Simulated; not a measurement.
# Σ7 (111) twist boundary in Li (204 atoms): cheaper and dearer calculations compared, part 2 of 2

Aim: see how far forces, energy and pressure of Σ7 (111) twist boundary in Li (204 atoms) move when the settings change, and what each change costs. A setting counts as converged where the r.m.s. difference of forces stays under 1 % of the r.m.s. force.

Kohn-Sham DFT, PBE, PAW (set soft_2), plane waves.

The cell: 204 Li. The host structure and its lattice constant were typed by rule, without a check against the phase diagram.

So far. Step 4 (Dispersion D3(BJ)+ATM): Forces differ from the reference by 2.5 meV/Å r.m.s., 1.4 % of their size; the pressure by -1.0 GPa. Step 5 (Γ point alone): Forces differ from the reference by 14 meV/Å r.m.s., 7.8 % of their size, far over a tolerance of 1 %; the energy by +28 meV/atom and the pressure by +0.075 GPa. The setting is coarser than the default on purpose.

## 6. Support functions high

The cell is solved in localised support functions. The level high gives here a grid of 60×60×144 points and a radius of 5.01 Å.

This step: Kohn-Sham DFT, PBE, PAW (set soft_2), localised support functions (high).

The input, input.yaml:

```yaml
crystal:
  lattice:
    - [13.13322, 0.0, 0.0]
    - [-6.56661, 11.3737, 0.0]
    - [0.0, 0.0, 30.59749]
  atoms:
    [... the 204 atom lines of step 2 ...]
kpoints:
  mp_grid: { grid: [2, 2, 1] }
hamiltonian:
  xc: pbe
scf:
  occupations: { method: cold, width: 0.15 }
  eigensolver: { kind: { support_functions: { accuracy: high } } }
  mixing: { beta: 0.2 }
  max_iter: 150
output:
  forces: true
  stress: true
  eigenvalues: true
```

The run is started by

```console
> dft run input.yaml --threads 8 --pin off --max-ram 15872MiB --backend cpu --events-out ev --progress --plain --runs-dir out
```

Numbers of over 12 decimals in the logs are rounded to 6 here.

The log of the run:

```text
[...]
Crystal: 204 atoms, lattice volume = 4570.448 Å³
Basis set: ecut = 420 eV, 89245 PW (Γ), exchange–correlation on 180×180×432 points (8 copies of the dense FFT grid, shifted against one another)
Bands: 368, of which v1, the nominal top of the filled ones, is band 306 counted from 1 (305 counted from 0)
Symmetry: 1 space group operations
k-points: 4
[...]
Eigensolver: Support functions (high, 60×60×144 points, laid for a spacing of at most 0.220337 Å, radius 5.005713 Å, up to 5.046282 Å in less dense regions, 0 species' potentials softened for the grid, 1 wholly corrected for its errors in the mean over positions, 1 with the egg-box correction, energy correction by stochastic trace)
[...]
SCF iter   1: F=—  HF=-41736.996337 eV  |F-HF|=—  |Δ(HF+E_count)|=         —  Δρ=6.95e-3  dr2=3.75e1  ethr=1.00e-1
[...]
SCF iter  19: F=—  HF=-41746.145819 eV  |F-HF|=—  |Δ(HF+E_count)|=   1.61e-5  S|Δr|=    0.00e0  Δρ=6.77e-8  dr2=2.43e-10  ethr=1.00e-12  κ⁻¹=9.9e-7(r=7)
SCF iter  20: F=-41746.145833 eV  HF=-41746.145833 eV  |F-HF|=3.93e-10  |Δ(HF+E_count)|=   1.46e-5  S|Δr|=    0.00e0  Δρ=3.47e-8  dr2=4.65e-11  ethr=1.00e-12
SCF 1 converged in 20 iterations: F = -41746.146343 eV  dr2 = 4.65e-11
[...]
SCF converged after 20 iterations
[...]
Free energy (F): -41746.146343 eV
[...]
Internal energy: -41746.011685 eV  (E = F + TS)
E sigma→0 (E₀):  -41746.101457 eV
Entropy (-TS):   -0.134658 eV (-0.660 meV/atom)
Fermi energy:    0.693471 eV
[...]
Σ components = -41746.146343   (vs F -41746.146343, Δ=0.00e0)
--- Forces (eV/Å), atoms counted from 1 ---
  atom   1  Li    -0.40083190    -0.26823323     0.97147987
  atom   2  Li    -0.09192405     0.48503948     0.82359173
  atom   3  Li    -0.03723621    -0.09849940    -0.10555822
  atom   4  Li    -0.03749764     0.02021412    -0.15906889
[...]
atom 204  Li    -0.18099488    -0.41316340    -0.77175512
  max |Σ_I F_I| component: 6.20e-4 eV/Å
--- Stress (GPa, compression-positive) ---
       -0.704784       0.000443       0.001222
        0.000443      -0.696776       0.003963
        0.001222       0.003963      -0.848708
  P = ⅓ Tr σ = -0.7501 GPa (-7.501 kbar)
--- Band table (eV) ---
[...]
```

The job ended after 8.7 min (8 threads of Arm Neoverse V1, shared host; peak memory 7.7 GiB).

Keys that differ from the reference: support_functions.accuracy = "high", scf.max_iter = 150 and scf.mixing.beta = 0.2.

Forces differ from the reference by 0.076 meV/Å r.m.s., 0.043 % of their size, well within a tolerance of 1 %; the energy by -0.26 meV/atom. It took 8.7 min and 20 cycles; the reference's time can't be set against it, since the two runs asked for unlike analyses.

## 7. The ladder side by side

Differences are against the plane-wave reference (Kohn-Sham DFT, PBE, PAW (set soft_2), plane waves), whose r.m.s. force component is 0.178 eV/Å. Energies are set beside the reference only for runs with its functional, potentials and electron count. Times are for 8 threads of Arm Neoverse V1, shared host. The reference's time includes the DOS, ELF and grids, which some other runs skip.

| run | Δ force, r.m.s. (meV/Å) | share of r.m.s. force (%) | Δ energy (meV/atom) | Δ pressure (GPa) | cycles | time | host memory (GiB) |
| --- | --- | --- | --- | --- | --- | --- | --- |
| reference | - | - | - | - | 8 | 6 min | 14 |
| support functions medium | 1.63 | 0.914 | -0.137 | 6.0e-4 | 12 | 5.5 min | 5.5 |
| dispersion D3(BJ)+ATM | 2.46 | 1.38 | - | -1.00 | 8 | 5.9 min | 14 |
| Γ point alone | 13.9 | 7.79 | 28.1 | 0.0748 | 9 | 58 s | 5.5 |
| support functions high | 0.076 | 0.0428 | -0.261 | -0.0052 | 20 | 8.7 min | 7.7 |

## 8. The reference in detail

With the settings judged, the reference run is read for its physics.

Length of the force by element:

| element | coordination | atoms | mean length of the force (eV/Å) | spread | least | most |
| --- | --- | --- | --- | --- | --- | --- |
| Li | all | 204 | 0.167 | 0.260 | 0.0068 | 1.08 |

The mean of these charges, 0.085 e, is only the charge that the projection spills.

Löwdin charges by element (they lack the spilled electrons, 0.085 e an atom on average):

| element | coordination | atoms | mean charge (e) | spread | least | most |
| --- | --- | --- | --- | --- | --- | --- |
| Li | all | 204 | 0.085 | 0.0156 | 0.0464 | 0.123 |

By region:

| region | atoms | mean length of the force (eV/Å) |
| --- | --- | --- |
| lower grain | 105 | 0.169 |
| upper grain | 99 | 0.164 |

States in the cell by windows of 1 eV, zero at the Fermi level; the larger projections on atomic orbitals stand beside the total:

| from (eV) | to (eV) | total | Li s |
| --- | --- | --- | --- |
| -14 | -4 | 0.0 | 0.0 |
| -4 | -3 | 8.4 | 8.4 |
| -3 | -2 | 41.1 | 40.7 |
| -2 | -1 | 63.3 | 60.9 |
| -1 | 0 | 86.6 | 73.4 |
| 0 | 1 | 99.4 | 49.2 |
| 1 | 2 | 78.6 | 22.8 |
| 2 | 3 | 54.4 | 12.2 |
| 3 | 4 | 110.3 | 37.4 |

The curve was stored every 0.10 eV, coarse against its broadening of 0.08 eV, so these counts are rough.

The stored curve holds about 199 of the 612 electrons; the rest, give or take the few that broadening carries across the Fermi level, lie in deeper levels below its range.

The levels nearest the highest filled one (over half full), pooled over k-points and spins:

| level less the highest filled one (eV) | occupation |
| --- | --- |
| -0.0222 | 1.23 |
| -0.022 | 1.22 |
| -0.0213 | 1.22 |
| -0.0195 | 1.20 |
| -0.0062 | 1.07 |
| 0 | 1.00 |
| 0.0015 | 0.99 |
| 0.0332 | 0.696 |
| 0.0355 | 0.677 |
| 0.0377 | 0.658 |
| 0.0504 | 0.558 |
| 0.0516 | 0.549 |

Planar average of the electrostatic potential energy along the normal, with the Fermi level as zero, after a running mean with a triangular window 4 Å wide at its base:

| height (Å) | potential energy (eV) |
| --- | --- |
| 0.0 | -0.13 |
| 0.8 | -0.44 |
| 1.7 | -0.56 |
| 2.5 | -0.54 |
| 3.5 | -0.53 |
| 4.4 | -0.55 |
| 5.2 | -0.56 |
| 6.1 | -0.57 |
| 6.9 | -0.57 |
| 7.8 | -0.56 |
| 8.6 | -0.55 |
| 9.6 | -0.55 |
| 10.5 | -0.55 |
| 11.3 | -0.55 |
| 12.2 | -0.56 |
| 13.0 | -0.51 |
| 13.9 | -0.26 |
| 14.7 | 0.06 |
| 15.7 | 0.04 |
| 16.6 | -0.28 |
| 17.4 | -0.52 |
| 18.3 | -0.54 |
| 19.1 | -0.53 |
| 20.0 | -0.53 |
| 20.8 | -0.55 |
| 21.8 | -0.57 |
| 22.7 | -0.58 |
| 23.5 | -0.56 |
| 24.4 | -0.54 |
| 25.2 | -0.53 |
| 26.1 | -0.53 |
| 26.9 | -0.54 |
| 27.9 | -0.40 |
| 28.8 | -0.08 |
| 29.6 | 0.12 |
| 30.5 | -0.07 |

Valence density in the ca plane at fractional y = 0.000, with atoms of Li within 0.2 Å of it. It is the smooth field of the valence electrons, not physical close to the nuclei.

Ten steps, logarithmic in the rise over the least value, from '0' (0.0 e/Å³) to '9' (7.2 e/Å³), each cell a mean:
```
21201476121111574111111575111121663212123662212
11111122111111111111111121111111111111111111111
11111111111111111111111111111111111111111111111
11111111121111111121111111111111111111111111111
33111111243111111342111111111342112121441111121
22111111132111111121111111111232111111331111111
11111111111111111111111111111111111111111111111
11111111111111111111111111111111111111111111111
11111111111111111111111111101111111101111111011
11111111111111111111111111111111111111111111111
11111111111111111111111111111111111111111111111
11111111111111111111101111111111111111111111111
11111111111111111111111111111111111111111111111
11111111111111111111111111111111111111111111111
11111111111111111111111111111101121111001111111
11111111111111111111111111111111111111111111111
11111111111111111111111111111111111111111111111
11111111111111111111111111222111111221111111221
11143111111242111111332111242111111231111111331
11122111111222111111222111111111111111111111111
11111111111111111111111121111111111111111111111
11111111111111121111111121111111111111111111111
11111354111111464111111453111111563111122552211
20202698221121897111120897112022896202025994302
```
Columns run along c (16.0 Å, from fractional 0.24 to 0.76 of the cell), rows up along a (13.1 Å). Atoms in or near the plane, at fractional coordinates: Li at (0.30, 0.00), Li at (0.40, 0.00), Li at (0.50, 0.00), Li at (0.60, 0.00), Li at (0.70, 0.00).

Electrostatic potential energy in the ca plane at fractional y = 0.000, with atoms of Li within 0.2 Å of it. With pseudopotentials it is smooth inside the atoms' cores, unlike the true potential.

Ten even steps from '0' (-16 eV) to '9' (3 eV), each cell a mean:
```
79987211589986212689986112689985112789973114899
99998767899998777899998778899998778999998778999
99999999999999999999999999999999999999999999999
77899998777899998767899999998667899997667899988
12689987412789986203789999986103789985104899985
33689997413789987425799999987325899986226899986
88899998878899998878899999998878999998778999998
99999999999999999999999999999999999999999999999
99999999999999999999999999999999999999999999999
99988999999888999999888888888999998888999998889
99888999999888999999888898888999999888999998889
99999999999999999999999999999999999999999999999
88999999888999999888999999999889999999889999999
88899999888999998888999999999888999999888999998
88999999889999999889999999999988999999989999999
99999999999999999999999999999999999999999999999
99999999999999999999999999989999999999999999899
98755789998656899997656787646899987657899987557
97401689987302789986204776203789986215899985015
98645789998646899997656787646899997657899987557
99888899999888999999888998889999999889999998889
99999889999999888999999888999999888999999888999
89997434689987324799987424799986324799985335899
78985000289983000489983000489971000689860000789
```
Columns run along c (16.0 Å, from fractional 0.24 to 0.76 of the cell; values clipped at the 3rd and 97th percentile), rows up along a (13.1 Å). Atoms in or near the plane, at fractional coordinates: Li at (0.30, 0.00), Li at (0.40, 0.00), Li at (0.50, 0.00), Li at (0.60, 0.00), Li at (0.70, 0.00).

Löwdin charges run from +0.05 to +0.12 e, about a mean that is the spilled charge alone. Among metals such projection charges depend strongly on the orbitals used and are no measure of ionicity.

## 9. Structure statistics

These statistics describe the geometry on which the runs were made.

Density 0.514 g/cm³, 22.40 Å³ an atom.

Pair distribution function in bins of 0.1 Å:

| r (Å) | total |
| --- | --- |
| 2.25 | 0.00 |
| 2.35 | 0.22 |
| 2.45 | 0.32 |
| 2.55 | 0.00 |
| 2.65 | 0.00 |
| 2.75 | 0.00 |
| 2.85 | 0.00 |
| 2.95 | 1.17 |
| 3.05 | 12.70 |
| 3.15 | 0.37 |
| 3.25 | 0.00 |
| 3.35 | 0.00 |
| 3.45 | 2.59 |
| 3.55 | 5.11 |
| 3.65 | 0.42 |
| 3.75 | 0.01 |
| 3.85 | 0.00 |
| 3.95 | 0.00 |
| 4.05 | 0.06 |
| 4.15 | 0.00 |
| 4.25 | 0.13 |
| 4.35 | 0.04 |
| 4.45 | 0.24 |
| 4.55 | 0.18 |
| 4.65 | 0.13 |
| 4.75 | 0.06 |
| 4.85 | 0.33 |
| 4.95 | 6.71 |
| 5.05 | 1.04 |
| 5.15 | 0.10 |
| 5.25 | 0.16 |
| 5.35 | 0.04 |
| 5.45 | 0.00 |
| 5.55 | 0.07 |
| 5.65 | 0.16 |
| 5.75 | 2.61 |
| 5.85 | 8.03 |
| 5.95 | 0.28 |
| 6.05 | 2.40 |
| 6.15 | 0.88 |
| 6.25 | 0.14 |
| 6.35 | 0.11 |
| 6.45 | 0.58 |
| 6.55 | 0.07 |

The first maximum of g(r) stands at about 3.04 Å.

A closer look about Li1, which bears the longest force: 8 atoms, nearest first, numbered in the order of the input, with positions taken from that point.

| atom | x | y | z | distance (Å) | Löwdin charge (e) | Fx | Fy | Fz (eV/Å) |
| --- | --- | --- | --- | --- | --- | --- | --- | --- |
| Li1 | 0.00 | 0.00 | 0.00 | 0.00 | 0.08 | -0.401 | -0.268 | 0.971 |
| Li187 | 0.91 | -0.52 | -2.08 | 2.33 | 0.10 | 0.462 | -0.185 | -0.668 |
| Li188 | 0.01 | 2.20 | -1.07 | 2.44 | 0.08 | -0.335 | 0.363 | -0.851 |
| Li3 | 1.85 | -2.13 | 1.04 | 3.01 | 0.11 | -0.037 | -0.098 | -0.105 |
| Li8 | -2.82 | -0.52 | 1.03 | 3.05 | 0.11 | 0.083 | -0.030 | -0.107 |
| Li200 | -0.93 | -2.71 | -1.09 | 3.07 | 0.05 | -0.039 | 0.018 | 0.069 |
| Li12 | -0.02 | 0.03 | 3.09 | 3.09 | 0.10 | 0.014 | -0.005 | -0.042 |
| Li35 | 0.97 | 2.75 | 1.04 | 3.09 | 0.08 | 0.237 | 0.150 | 0.617 |

## 10. Summary of results

| Property | Result |
| --- | --- |
| free energy per atom | -204.6377 eV/atom |
| density | 0.5144 g/cm³ |
| pressure | -0.7448 GPa |
| r.m.s. force component | 0.1782 eV/Å |
| wall time of the 5 DFT runs | 27 min |

No finished run tests a higher cutoff or a denser k-mesh on its own, so convergence there is open, and in a cell without a clear gap sampling can be the largest error. Of the numerical variants, support functions high (0.043 %) and support functions medium (0.91 %) stay within 1 % of the reference; Γ point alone (7.8 %) lies over 1 %. The change to dispersion D3(BJ)+ATM moves the forces by 2.5 meV/Å r.m.s. (1.4 %). Differences between support functions and plane waves include what basis error the plane-wave run still has.

60 levels are partly filled, by over 2 % (on the run's k-points), as in a metal.

Caveats: The geometry was built by rule, was displaced at random and isn't relaxed at this level: its force components are 0.18 eV/Å r.m.s.

[Logs are printed without paths, hosts, clocks, repeated set-up lines and the standing remarks that a program may print on its own settings, such as how far it seeks lower states.]

[Hosts, paths, dates, database ids (printed as entryN), source tags and the programs' standing remarks are cut or masked in the printed files.]
